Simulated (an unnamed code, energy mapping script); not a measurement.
**CuF2 monolayer: exchange couplings from total energies**

Aim: the exchange couplings of CuF2 monolayer from the energies of a few collinear orders, and the ordering temperature that they give.

Calculated with the unnamed code; LDA with U = 4.5 eV on Cu d, ortho-atomic projectors; plane waves, U on orthogonalised atomic orbitals unless named otherwise, collinear spin, no spin–orbit coupling.

## Step 1: The structure

The cell holds 3 atoms: 1 Cu and 2 F. Its edges and angles: a = 3.733 Å, b = 3.733 Å, c = 15.000 Å, α = 90.0°, β = 90.0°, γ = 90.0°. It derives from CuF2. one layer cut from the bulk crystal, unrelaxed, 15 A of vacuum. Vacuum lies along c.

Coordinates:

```cif
data_structure
_symmetry_space_group_name_H-M 'P 1'
_symmetry_Int_Tables_number 1
_cell_length_a 3.7328
_cell_length_b 3.7328
_cell_length_c 15.0000
_cell_angle_alpha 90.000
_cell_angle_beta 90.000
_cell_angle_gamma 90.000
_cell_volume 209.01
loop_
_atom_site_label
_atom_site_type_symbol
_atom_site_fract_x
_atom_site_fract_y
_atom_site_fract_z
_atom_site_occupancy
Cu1 Cu 0.00000 0.00000 0.50000 1
F2 F 0.50000 0.00000 0.50000 1
F3 F 0.00000 0.50000 0.50000 1
```

The cell comes from a database of computed structures, and need not be the one that the compound takes in experiment.

A Hubbard U penalises fractional filling of the shell. It raises the cost of virtual hops to the neighbours, so couplings that rest on such hops usually weaken.

## Step 2: Seed run in the crystal's own cell

A corrected shell can settle in several orbital fillings. One parallel run, with an occupation width a fifth wider than the orders use, therefore is to supply the occupation matrices. All orders start from them.

input.yaml

```yaml
crystal:
  lattice:
    - [3.732798, 0.0, 0.0]
    - [0.0, 3.732798, 0.0]
    - [0.0, 0.0, 15.0]
  atoms:
    - { symbol: Cu, position: [0.0, 0.0, 0.5], spin: 1.0 }
    - { symbol: F, position: [0.5, 0.0, 0.5] }
    - { symbol: F, position: [0.0, 0.5, 0.5] }
magnetization:
  spin_polarized: true
kpoints:
  mp_grid: { grid: [9, 9, 1] }
hamiltonian:
  xc: lda
  hubbard:
    sites: [{ species: Cu, l: d, u_eff: 4.5 }]
    projectors: ortho-atomic
scf:
  occupations: { method: fermi_dirac, width: 0.06 }
output:
  eigenvalues: true
```

Command:

```console
> dft run input.yaml --threads 4 --pin off --max-ram 8192MiB --backend cpu --events-out ev --progress --plain --runs-dir out
```

Numbers of over 12 decimals in the logs are rounded to 6 here.

What it wrote:

```text
Engine: dft, aarch64-unknown-linux-gnu
Pseudopotentials: kind: paw
Pseudopotential: Cu, paw, valence charge 19, recommended cutoff 420 eV (normal), Cu.paw
Pseudopotential: F, paw, valence charge 7, recommended cutoff 420 eV (normal), F.paw
Functional definition: SPW92
  exchange = slater_x
  correlation = pw_c
Crystal: 3 atoms, lattice volume = 209.007 Å³
Basis set: ecut = 420 eV, 4051 PW (Γ)
Bands: 21, of which v1, the nominal top of the filled ones, is band 17 counted from 1 (16 counted from 0)
Symmetry: 16 space group operations
Space group: P4/mmm (ITA 123), of the structure as read, at distance tolerance 5.9e-5 Å
Magnetic group: BNS 123.339 (UNI 999), of the structure as read, at distance tolerance 5.9e-5 Å
k-points: 15 of 81
Non-local potential: Cu, projectors of the file, l = 0: 3, l = 1: 2, l = 2: 3, l = 3: 1
Non-local potential: F, projectors of the file, l = 0: 2, l = 1: 2, l = 2: 1
PAW form: soft (Blöchl's): semilocal exchange-correlation on the pseudo side does not see the compensation charge
PAW frozen core: Cu, regenerated for the run's functional, and the local potential with it (the file was generated under x = pbe(κ = 0.804, μ = 0.219515), c = pbe(β = 0.066725))
PAW frozen core: F, regenerated for the run's functional, and the local potential with it (the file was generated under x = pbe(κ = 0.804, μ = 0.219515), c = pbe(β = 0.066725))
PAW one-centre angular grid: Cu, 590 points (default); XC on 64 Gauss nodes
PAW one-centre angular grid: F, 110 points (default); XC on 64 Gauss nodes
Initial density: superposition of atomic densities (neutral atoms: chi_scale 0, normalization atom)
Starting moments: Σ|m| = 1 μB on 1 of 3 sites
Initial wavefunctions: pseudopotential atomic-orbital guess
Functional: x = slater, c = lda
SCF iter   1: F=—  HF=-8142.687088 eV  |F-HF|=—  |Δ(HF+E_count)|=         —  Δρ=4.80e-2 (↑4.80e-2 ↓3.42e-2)  dr2=1.06e1  dr2_m=3.11e-1  M=0.645 μB ∫|m|=0.701 μB  β_m=0.30  ethr=3.10e-3  ⟨swp⟩=5.7  Hψ=3011  notcnv=0
preconditioner: auto → none  [metal: Δε(μ)=0.097 eV  Ē_g=13.781 eV  σ=0.060 eV  W_gap=0.36  n_scr=28 (ndim 8)  ℏωp=12.8 eV  f_vac=0.769  D(μ)=0.80/eV (n_scr^D=2)  sad-step TF]
SCF iter   2: F=—  HF=-8140.854389 eV  |F-HF|=—  |Δ(HF+E_count)|=    1.83e0  Δρ=1.76e-2 (↑1.76e-2 ↓1.55e-2)  dr2=1.33e0  dr2_m=2.19e-1  M=0.635 μB ∫|m|=0.656 μB  β_m=0.30  ethr=3.10e-3  ⟨swp⟩=2.7  Hψ=1563  notcnv=0
preconditioner: auto → Resta (q_TF=auto, 2.006 Å⁻¹)  ε∞=1.9  [insulator: Δε(μ)=0.182 eV  Ē_g=13.715 eV  σ=0.060 eV  W_gap=0.58  n_scr=28 (ndim 8)  ℏωp=12.8 eV  f_vac=0.774  D(μ)=0.62/eV (n_scr^D=2)  ε∞_Penn≈1.9  vacuum switching on, ρ_ref=1.4e-2 e/Å³]
[...]
SCF iter  18: F=—  HF=-8140.456213 eV  |F-HF|=—  |Δ(HF+E_count)|=   3.08e-5  Δρ=2.22e-4 (↑1.68e-4 ↓2.22e-4)  dr2=1.04e-5  dr2_m=7.07e-5  M=0.909 μB ∫|m|=0.941 μB  β_m=0.59  ethr=2.16e-7  ⟨swp⟩=2.0  Hψ=1197  notcnv=0  defer=3
SCF iter  19: F=—  HF=-8140.456246 eV  |F-HF|=—  |Δ(HF+E_count)|=   3.30e-5  Δρ=1.79e-5 (↑1.79e-5 ↓4.89e-6)  dr2=2.98e-7  dr2_m=1.77e-7  M=0.912 μB ∫|m|=0.944 μB  β_m=0.74  ethr=3.15e-8  ⟨swp⟩=2.0  Hψ=1063  notcnv=0  defer=3
SCF iter  20: F=—  HF=-8140.456246 eV  |F-HF|=—  |Δ(HF+E_count)|=   1.66e-7  Δρ=6.84e-6 (↑6.28e-6 ↓6.84e-6)  dr2=2.09e-7  dr2_m=7.08e-10  M=0.912 μB ∫|m|=0.944 μB  β_m=0.61  ethr=9.03e-10  ⟨swp⟩=2.0  Hψ=1003  notcnv=0  defer=3
iter 21 did not close the SCF: its close was put off for the exchange–correlation potential of the local minority spin (scf_convergence_deferred on its scf_iter line)
SCF iter  21: F=-8140.456246 eV  HF=-8140.456246 eV  |F-HF|=8.28e-10  |Δ(HF+E_count)|=   7.22e-8  Δρ=1.82e-6 (↑1.82e-6 ↓9.50e-7)  dr2=1.21e-9  dr2_m=3.48e-9  M=0.912 μB ∫|m|=0.944 μB  β_m=0.65  ethr=3.03e-10  ⟨swp⟩=1.7  Hψ=1890  notcnv=0
SCF iter  22: F=-8140.456246 eV  HF=-8140.456246 eV  |F-HF|=1.05e-10  |Δ(HF+E_count)|=   3.34e-9  Δρ=2.26e-7 (↑1.40e-7 ↓2.26e-7)  dr2=7.18e-11  dr2_m=2.33e-11  M=0.912 μB ∫|m|=0.944 μB  ethr=3.68e-12  ⟨swp⟩=1.0  Hψ=1832  notcnv=0
SCF 1 converged in 22 iterations: F = -8140.456246 eV  dr2 = 7.18e-11
[...]
SCF converged after 22 iterations
Magnetization: 0.9123 μB (16.9562 up, 16.0438 down)
Absolute magnetization: 0.9309 μB (∫|ρ↑−ρ↓|, with the PAW one-centre terms)
Spin contamination: 0.0038 ħ² per cell (⟨S²⟩ above its minimum at these occupations)
Per-site moments (μB) at R_I (Å): [(0.702318, 0.769890), (0.088062, 0.769890), (0.088062, 0.769890)]
Free energy (F): -8140.456246 eV
Harris-Foulkes:  -8140.456246 eV  (|F-HF|=1.05e-10)
Internal energy: -8140.452089 eV  (E = F + TS)
E sigma→0 (E₀):  -8140.454168 eV
Entropy (-TS):   -0.004157 eV (-1.386 meV/atom)
Fermi energy:    -4.909927 eV
--- Per-component energies (eV) ---
  E_band       = -962.108243
  E_kinetic    = 702.859644
  E_local      = -20884.556544  (includes V_loc(G=0)·N_el)
  E_nonlocal   = 544.519658
  E_hartree    = 9791.959694
  E_xc         = -240.906264
  E_vxc        = -312.016362  (∫ρ·V_xc dr)
  E_hubbard    = 0.665242  (on-site DFT+U / exact-exchange correction)
  E_vhub       = -19.426616  (the Hubbard potential's part of the band-sum identity)
  E_paw        = -1964.065887  (= ΣΔE_a)
  E_vpaw       = -577.411925  (= ΣTr[D̂ρ^β])
  E_aug_tail   = 0.004063  (compensation charges beyond the density's cutoff)
  E_ewald      = 3908.392141
  E_core_change = 0.676164  (= ΣΔE_core)
  E_smearing   = -0.004157  (= −TS)
  E_closure    = 0.000000  (closes the sum)
  Σ components = -8140.456246   (vs F -8140.456246, Δ=0.00e0)
--- Band table (eV; the first three rows and the last of 30) ---
  k-point 0 ↑: bands = [... 13 lower, -8.3519, -7.2127, -7.0047, -7.0047, -0.8201, 1.2743, 2.0271, 3.4168]
  k-point 1 ↑: bands = [... 13 lower, -8.1939, -7.1540, -7.0377, -6.9458, -0.5964, 1.3686, 2.1648, 3.5205]
  k-point 2 ↑: bands = [... 13 lower, -7.9667, -7.0997, -6.9769, -6.8019, 0.0184, 1.6423, 2.5753, 3.8228]
  k-point 14 ↓: bands = [... 13 lower, -6.3296, -6.3012, -6.1753, -2.2843, 2.7893, 3.7458, 5.4328, 5.5747]
Occupation matrices written to <dir>
```

The job ended after 3.7 s (4 threads of Arm Neoverse V2, shared host; peak memory 0.49 GiB; 13 s of CPU time).

Reading the cycles: dr2 is the Hartree energy of the density residual (eV), the measure of convergence; HF is the Harris–Foulkes estimate of the energy, which meets the free energy F at convergence.

This step gave:

| Item | Value |
| --- | --- |
| final state | ferromagnetic |
| electrons in the corrected shells | 9.225 e |
| largest moment | 0.702 μB |

## Step 3: Run 1 (parallel; cell A, 6 atoms)

The parallel order is the zero of energy for this cell and mesh.

input.yaml

```yaml
crystal:
  lattice:
    - [3.732798, 0.0, 0.0]
    - [0.0, 7.465596, 0.0]
    - [0.0, 0.0, 15.0]
  atoms:
    - { symbol: Cu, position: [0.0, 0.0, 0.5], spin: 1.0 }
    - { symbol: Cu, position: [0.0, 0.5, 0.5], spin: 1.0 }
    - { symbol: F, position: [0.5, 0.0, 0.5] }
    - { symbol: F, position: [0.5, 0.5, 0.5] }
    - { symbol: F, position: [0.0, 0.25, 0.5] }
    - { symbol: F, position: [0.0, 0.75, 0.5] }
magnetization:
  spin_polarized: true
kpoints:
  mp_grid: { grid: [9, 5, 1] }
hamiltonian:
  xc: lda
  hubbard:
    sites:
      - { species: Cu, l: d, u_eff: 4.5 }
      - { site: 0, l: d, u_eff: 4.5, starting_ns: [{ spin: up, occupation_matrix: cu1_major }, { spin: down, occupation_matrix: cu1_minor }] }
      - { site: 1, l: d, u_eff: 4.5, starting_ns: [{ spin: up, occupation_matrix: cu1_major }, { spin: down, occupation_matrix: cu1_minor }] }
    projectors: ortho-atomic
    occupation_matrices:
      cu1_major:
        matrix:
          - [0.983, 0.0, 0.0, 0.0, 0.0]
          - [0.0, 0.996, 0.0, 0.0, 0.0]
          - [0.0, 0.0, 0.996, 0.0, 0.0]
          - [0.0, 0.0, 0.0, 0.977, 0.0]
          - [0.0, 0.0, 0.0, 0.0, 0.995]
      cu1_minor:
        matrix:
          - [0.981, 0.0, 0.0, 0.0, 0.0]
          - [0.0, 0.997, 0.0, 0.0, 0.0]
          - [0.0, 0.0, 0.997, 0.0, 0.0]
          - [0.0, 0.0, 0.0, 0.309, 0.0]
          - [0.0, 0.0, 0.0, 0.0, 0.996]
scf:
  occupations: { method: fermi_dirac, width: 0.05 }
output:
  eigenvalues: true
```

What it wrote:

```text
[...]
Crystal: 6 atoms, lattice volume = 418.013 Å³
Basis set: ecut = 420 eV, 8143 PW (Γ)
Bands: 41, of which v1, the nominal top of the filled ones, is band 33 counted from 1 (32 counted from 0)
Symmetry: 16 space group operations
[...]
k-points: 15 of 45
[...]
Starting moments: Σ|m| = 2 μB on 2 of 6 sites
[...]
SCF iter   1: F=—  HF=-16287.858092 eV  |F-HF|=—  |Δ(HF+E_count)|=         —  Δρ=4.71e-2 (↑4.05e-2 ↓4.71e-2)  dr2=2.43e1  dr2_m=5.14e-1  M=2.000 μB ∫|m|=2.119 μB  β_m=1.00  ethr=3.10e-3  ⟨swp⟩=6.5  Hψ=5036  notcnv=0  defer=1
[...]
SCF iter  17: F=-16280.910149 eV  HF=-16280.910149 eV  |F-HF|=1.26e-9  |Δ(HF+E_count)|=   1.56e-9  Δρ=5.07e-7 (↑3.39e-7 ↓5.07e-7)  dr2=1.56e-9  dr2_m=1.86e-10  M=1.824 μB ∫|m|=1.887 μB  ethr=1.00e-12  ⟨swp⟩=1.0  Hψ=3503  notcnv=0
SCF 1 converged in 17 iterations: F = -16280.910149 eV  dr2 = 1.56e-9
[...]
SCF converged after 17 iterations
Magnetization: 1.8236 μB (33.9118 up, 32.0882 down)
Absolute magnetization: 1.8608 μB (∫|ρ↑−ρ↓|, with the PAW one-centre terms)
[...]
Per-site moments (μB) at R_I (Å): [(0.701853, 0.769890), (0.701853, 0.769890), (0.088062, 0.769890), (0.088062, 0.769890), (0.088046, 0.769890), (0.088046, 0.769890)]
Free energy (F): -16280.910149 eV
[...]
Internal energy: -16280.902883 eV  (E = F + TS)
E sigma→0 (E₀):  -16280.906516 eV
Entropy (-TS):   -0.007266 eV (-1.211 meV/atom)
Fermi energy:    -4.908577 eV
[...]
--- Specified on-site occupations, and those of the state reported ---
  electrons in the specified blocks: 18.4540 specified, 18.4513 found
  site 1 (l=d) ↓: largest change of an orbital's occupation 0.0005; electrons 4.2800 specified, 4.2788 found; spectral distance 0.0008
[...]
site 1 (l=d) ↑: largest change of an orbital's occupation 0.0001; electrons 4.9470 specified, 4.9468 found; spectral distance 0.0001
[...]
--- Band table (eV; the first three rows and the last of 30) ---
  k-point 0 ↑: bands = [... 29 lower, -7.0345, -7.0051, -7.0050, -6.5611, -6.5352, -0.8199, 1.2743, 1.9267, ... 4 higher]
  k-point 1 ↑: bands = [... 29 lower, -7.0683, -7.0320, -6.9569, -6.6315, -6.5772, -0.6379, 1.3508, 1.4276, ... 4 higher]
  k-point 2 ↑: bands = [... 29 lower, -7.0889, -7.0205, -6.8343, -6.8119, -6.6896, -0.1297, 0.6070, 1.5744, ... 4 higher]
  k-point 14 ↓: bands = [... 29 lower, -6.3138, -6.3111, -6.3072, -3.3696, -2.7905, 2.2876, 2.6051, 2.7003, ... 4 higher]
Occupation matrices written to <dir>
```

It took 13 s on 4 threads; peak memory 0.96 GiB; 50 s of CPU time.

Spin moment in the sphere by atom:

| atom | spin moment in the sphere (μB) |
| --- | --- |
| Cu1 | 0.702 |
| Cu2 | 0.702 |
| F3 | 0.088 |
| F4 | 0.088 |
| F5 | 0.088 |
| F6 | 0.088 |

The run ends ferromagnetic.

## Step 4: Order 2: compensated +−, cell A of 6 atoms

This order reverses 2 of the 4 neighbours at 3.73 Å, 4 of the 4 neighbours at 5.28 Å and 0 of the 4 neighbours at 7.47 Å, counted for an average magnetic atom.

Edit input.yaml of step 3 so:

```diff
@@ -7,3 +7,3 @@
     - { symbol: Cu, position: [0.0, 0.0, 0.5], spin: 1.0 }
-    - { symbol: Cu, position: [0.0, 0.5, 0.5], spin: 1.0 }
+    - { symbol: Cu, position: [0.0, 0.5, 0.5], spin: -1.0 }
     - { symbol: F, position: [0.5, 0.0, 0.5] }
@@ -22,3 +22,3 @@
       - { site: 0, l: d, u_eff: 4.5, starting_ns: [{ spin: up, occupation_matrix: cu1_major }, { spin: down, occupation_matrix: cu1_minor }] }
-      - { site: 1, l: d, u_eff: 4.5, starting_ns: [{ spin: up, occupation_matrix: cu1_major }, { spin: down, occupation_matrix: cu1_minor }] }
+      - { site: 1, l: d, u_eff: 4.5, starting_ns: [{ spin: up, occupation_matrix: cu1_minor }, { spin: down, occupation_matrix: cu1_major }] }
     projectors: ortho-atomic
```

What it wrote:

```text
[...]
Crystal: 6 atoms, lattice volume = 418.013 Å³
Basis set: ecut = 420 eV, 8143 PW (Γ)
Bands: 41, of which v1, the nominal top of the filled ones, is band 33 counted from 1 (32 counted from 0)
Symmetry: 8 space group operations
[...]
k-points: 15 of 45
[...]
Starting moments: Σ|m| = 2 μB on 2 of 6 sites
Starting magnetic order: antiferromagnet; a translation exchanges its spin sublattices: spin-degenerate at every k-point
[...]
SCF iter   1: F=—  HF=-16287.926289 eV  |F-HF|=—  |Δ(HF+E_count)|=         —  Δρ=4.37e-2 (↑4.37e-2 ↓4.37e-2)  dr2=2.41e1  dr2_m=4.79e-1  M=0.000 μB ∫|m|=2.050 μB  β_m=1.00  ethr=3.10e-3  ⟨swp⟩=6.4  Hψ=2507  notcnv=0  defer=1
[...]
SCF iter  17: F=-16281.089543 eV  HF=-16281.089543 eV  |F-HF|=1.02e-10  |Δ(HF+E_count)|=   1.85e-8  Δρ=2.00e-7 (↑2.00e-7 ↓2.00e-7)  dr2=5.57e-11  dr2_m=1.20e-10  M=0.000 μB ∫|m|=1.813 μB  ethr=9.72e-11  ⟨swp⟩=1.2  Hψ=1667  notcnv=0
SCF 1 converged in 17 iterations: F = -16281.089543 eV  dr2 = 5.57e-11
[...]
SCF converged after 17 iterations
Magnetization: 0.0000 μB (33.0000 up, 33.0000 down)
Absolute magnetization: 1.7833 μB (∫|ρ↑−ρ↓|, with the PAW one-centre terms)
[...]
Per-site moments (μB) at R_I (Å): [(0.706591, 0.769890), (-0.706591, 0.769890), (0.085614, 0.769890), (-0.085614, 0.769890), (-2.995198545341777e-16, 0.769890), (3.750965848580579e-16, 0.769890)]
Free energy (F): -16281.089543 eV
[...]
Internal energy: -16281.089542 eV  (E = F + TS)
E sigma→0 (E₀):  -16281.089542 eV
Entropy (-TS):   -0.000001 eV (-0.000 meV/atom)
Fermi energy:    -5.118914 eV
[...]
--- Specified on-site occupations, and those of the state reported ---
  electrons in the specified blocks: 18.4540 specified, 18.4497 found
[...]
--- Band table (eV; the first three rows and the last of 30) ---
  k-point 0 ↑: bands = [... 29 lower, -6.9478, -6.9285, -6.4421, -6.4331, -4.5193, -0.7829, 1.2791, 2.0057, ... 4 higher]
  k-point 1 ↑: bands = [... 29 lower, -6.9570, -6.8949, -6.5155, -6.4774, -4.5103, -0.5999, 1.3557, 1.4950, ... 4 higher]
  k-point 2 ↑: bands = [... 29 lower, -6.9524, -6.7647, -6.7015, -6.5939, -4.4962, -0.0867, 0.6632, 1.5797, ... 4 higher]
  k-point 14 ↓: bands = [... 29 lower, -6.4699, -6.3373, -6.3058, -5.7200, -3.0602, 2.2175, 2.5940, 2.6896, ... 4 higher]
Occupation matrices written to <dir>
```

Run time: 8.3 s. Hardware: 4 threads; peak memory 0.95 GiB.

Spin moment in the sphere by atom:

| atom | spin moment in the sphere (μB) |
| --- | --- |
| Cu1 | 0.707 |
| Cu2 | -0.707 |
| F3 | 0.086 |
| F4 | -0.086 |
| F5 | 0.000 |
| F6 | 0.000 |

The run ends antiferromagnetic, 91.51 meV a magnetic atom below the parallel order of its cell.

## Step 5: Parallel start in cell B (6 atoms)

A new cell needs its own zero of energy.

This run holds the same structure in another cell (a 3.733 → 5.279 Å, γ 90.0 → 45.0°).

Edit input.yaml of step 4 so:

```diff
@@ -2,3 +2,3 @@
   lattice:
-    - [3.732798, 0.0, 0.0]
+    - [3.732798, 3.732798, 0.0]
     - [0.0, 7.465596, 0.0]
@@ -7,5 +7,5 @@
     - { symbol: Cu, position: [0.0, 0.0, 0.5], spin: 1.0 }
-    - { symbol: Cu, position: [0.0, 0.5, 0.5], spin: -1.0 }
-    - { symbol: F, position: [0.5, 0.0, 0.5] }
-    - { symbol: F, position: [0.5, 0.5, 0.5] }
+    - { symbol: Cu, position: [0.0, 0.5, 0.5], spin: 1.0 }
+    - { symbol: F, position: [0.5, 0.75, 0.5] }
+    - { symbol: F, position: [0.5, 0.25, 0.5] }
     - { symbol: F, position: [0.0, 0.25, 0.5] }
@@ -15,3 +15,3 @@
 kpoints:
-  mp_grid: { grid: [9, 5, 1] }
+  mp_grid: { grid: [9, 9, 1] }
 hamiltonian:
@@ -22,3 +22,3 @@
       - { site: 0, l: d, u_eff: 4.5, starting_ns: [{ spin: up, occupation_matrix: cu1_major }, { spin: down, occupation_matrix: cu1_minor }] }
-      - { site: 1, l: d, u_eff: 4.5, starting_ns: [{ spin: up, occupation_matrix: cu1_minor }, { spin: down, occupation_matrix: cu1_major }] }
+      - { site: 1, l: d, u_eff: 4.5, starting_ns: [{ spin: up, occupation_matrix: cu1_major }, { spin: down, occupation_matrix: cu1_minor }] }
     projectors: ortho-atomic
```

What it wrote:

```text
[...]
Crystal: 6 atoms, lattice volume = 418.013 Å³
Basis set: ecut = 420 eV, 8171 PW (Γ)
Bands: 41, of which v1, the nominal top of the filled ones, is band 33 counted from 1 (32 counted from 0)
Symmetry: 32 space group operations
[...]
k-points: 15 of 81
[...]
Starting moments: Σ|m| = 2 μB on 2 of 6 sites
[...]
k-point 1 ↑: bands = [... 29 lower, -6.9142, -6.5942, -6.5644, -6.2939, -4.7961, -0.7074, 1.3217, 2.0962, ... 4 higher]
  k-point 2 ↑: bands = [... 29 lower, -6.8501, -6.7238, -6.6094, -6.4104, -5.0815, -0.3897, 1.4606, 2.3023, ... 4 higher]
  k-point 14 ↓: bands = [... 29 lower, -6.3167, -6.3051, -6.2914, -4.1472, -4.0541, 1.9017, 2.1306, 2.4937, ... 4 higher]
Occupation matrices written to <dir>
[key lines of the parts left out:]
SCF converged after 17 iterations
Magnetization: 1.8242 μB (33.9121 up, 32.0879 down)
Free energy (F): -16280.910669 eV
Fermi energy:    -4.914323 eV
```

The job ended after 14 s (4 threads; peak memory 0.99 GiB; 52 s of CPU time).

The run ends ferromagnetic. For each magnetic atom its energy differs from the parallel run of the first cell by -0.56 meV, an error that one common reference would have brought in.

## Step 6: Order 4: compensated +−, cell B of 6 atoms

This order reverses 4 of the 4 neighbours at 3.73 Å, 0 of the 4 neighbours at 5.28 Å and 0 of the 4 neighbours at 7.47 Å, counted for an average magnetic atom.

Edit input.yaml of step 5 so:

```diff
@@ -7,3 +7,3 @@
     - { symbol: Cu, position: [0.0, 0.0, 0.5], spin: 1.0 }
-    - { symbol: Cu, position: [0.0, 0.5, 0.5], spin: 1.0 }
+    - { symbol: Cu, position: [0.0, 0.5, 0.5], spin: -1.0 }
     - { symbol: F, position: [0.5, 0.75, 0.5] }
@@ -22,3 +22,3 @@
       - { site: 0, l: d, u_eff: 4.5, starting_ns: [{ spin: up, occupation_matrix: cu1_major }, { spin: down, occupation_matrix: cu1_minor }] }
-      - { site: 1, l: d, u_eff: 4.5, starting_ns: [{ spin: up, occupation_matrix: cu1_major }, { spin: down, occupation_matrix: cu1_minor }] }
+      - { site: 1, l: d, u_eff: 4.5, starting_ns: [{ spin: up, occupation_matrix: cu1_minor }, { spin: down, occupation_matrix: cu1_major }] }
     projectors: ortho-atomic
```

What it wrote:

```text
[...]
Crystal: 6 atoms, lattice volume = 418.013 Å³
Basis set: ecut = 420 eV, 8171 PW (Γ)
Bands: 41, of which v1, the nominal top of the filled ones, is band 33 counted from 1 (32 counted from 0)
Symmetry: 16 space group operations
[...]
k-points: 15 of 81
[...]
Starting moments: Σ|m| = 2 μB on 2 of 6 sites
[...]
k-point 1 ↑: bands = [... 29 lower, -6.7111, -6.4500, -6.4215, -6.2719, -3.0514, -0.6575, 1.3253, 2.1004, ... 4 higher]
  k-point 2 ↑: bands = [... 29 lower, -6.6085, -6.5794, -6.4701, -6.3707, -3.2412, -0.3399, 1.4648, 2.3066, ... 4 higher]
  k-point 14 ↓: bands = [... 29 lower, -6.5004, -6.4378, -6.4135, -6.3586, -4.1573, 1.8258, 2.0492, 2.4875, ... 4 higher]
Occupation matrices written to <dir>
[key lines of the parts left out:]
SCF converged after 16 iterations
Magnetization: 0.0000 μB (33.0000 up, 33.0000 down)
Free energy (F): -16281.243476 eV
Fermi energy:    -5.120251 eV
```

Run time: 8.6 s. Hardware: 4 threads; peak memory 0.97 GiB; 32 s of CPU time.

The run ends antiferromagnetic, 167.93 meV a magnetic atom below the parallel order of its cell.

[end of part 1 of 2]

[Logs and program files are shortened in this print: banners, set-up blocks, solver, clock and traceback lines can be left out without a mark of their own.]

[Logs are printed without paths, hosts, clocks, repeated set-up lines and the standing remarks that a program may print on its own settings, such as how far it seeks lower states.]

[Hosts, paths, dates, database ids (printed as entryN), source tags and the programs' standing remarks are cut or masked in the printed files.]

[Where a cell is said to come from a database of computed structures, the database is the Materials Project.]
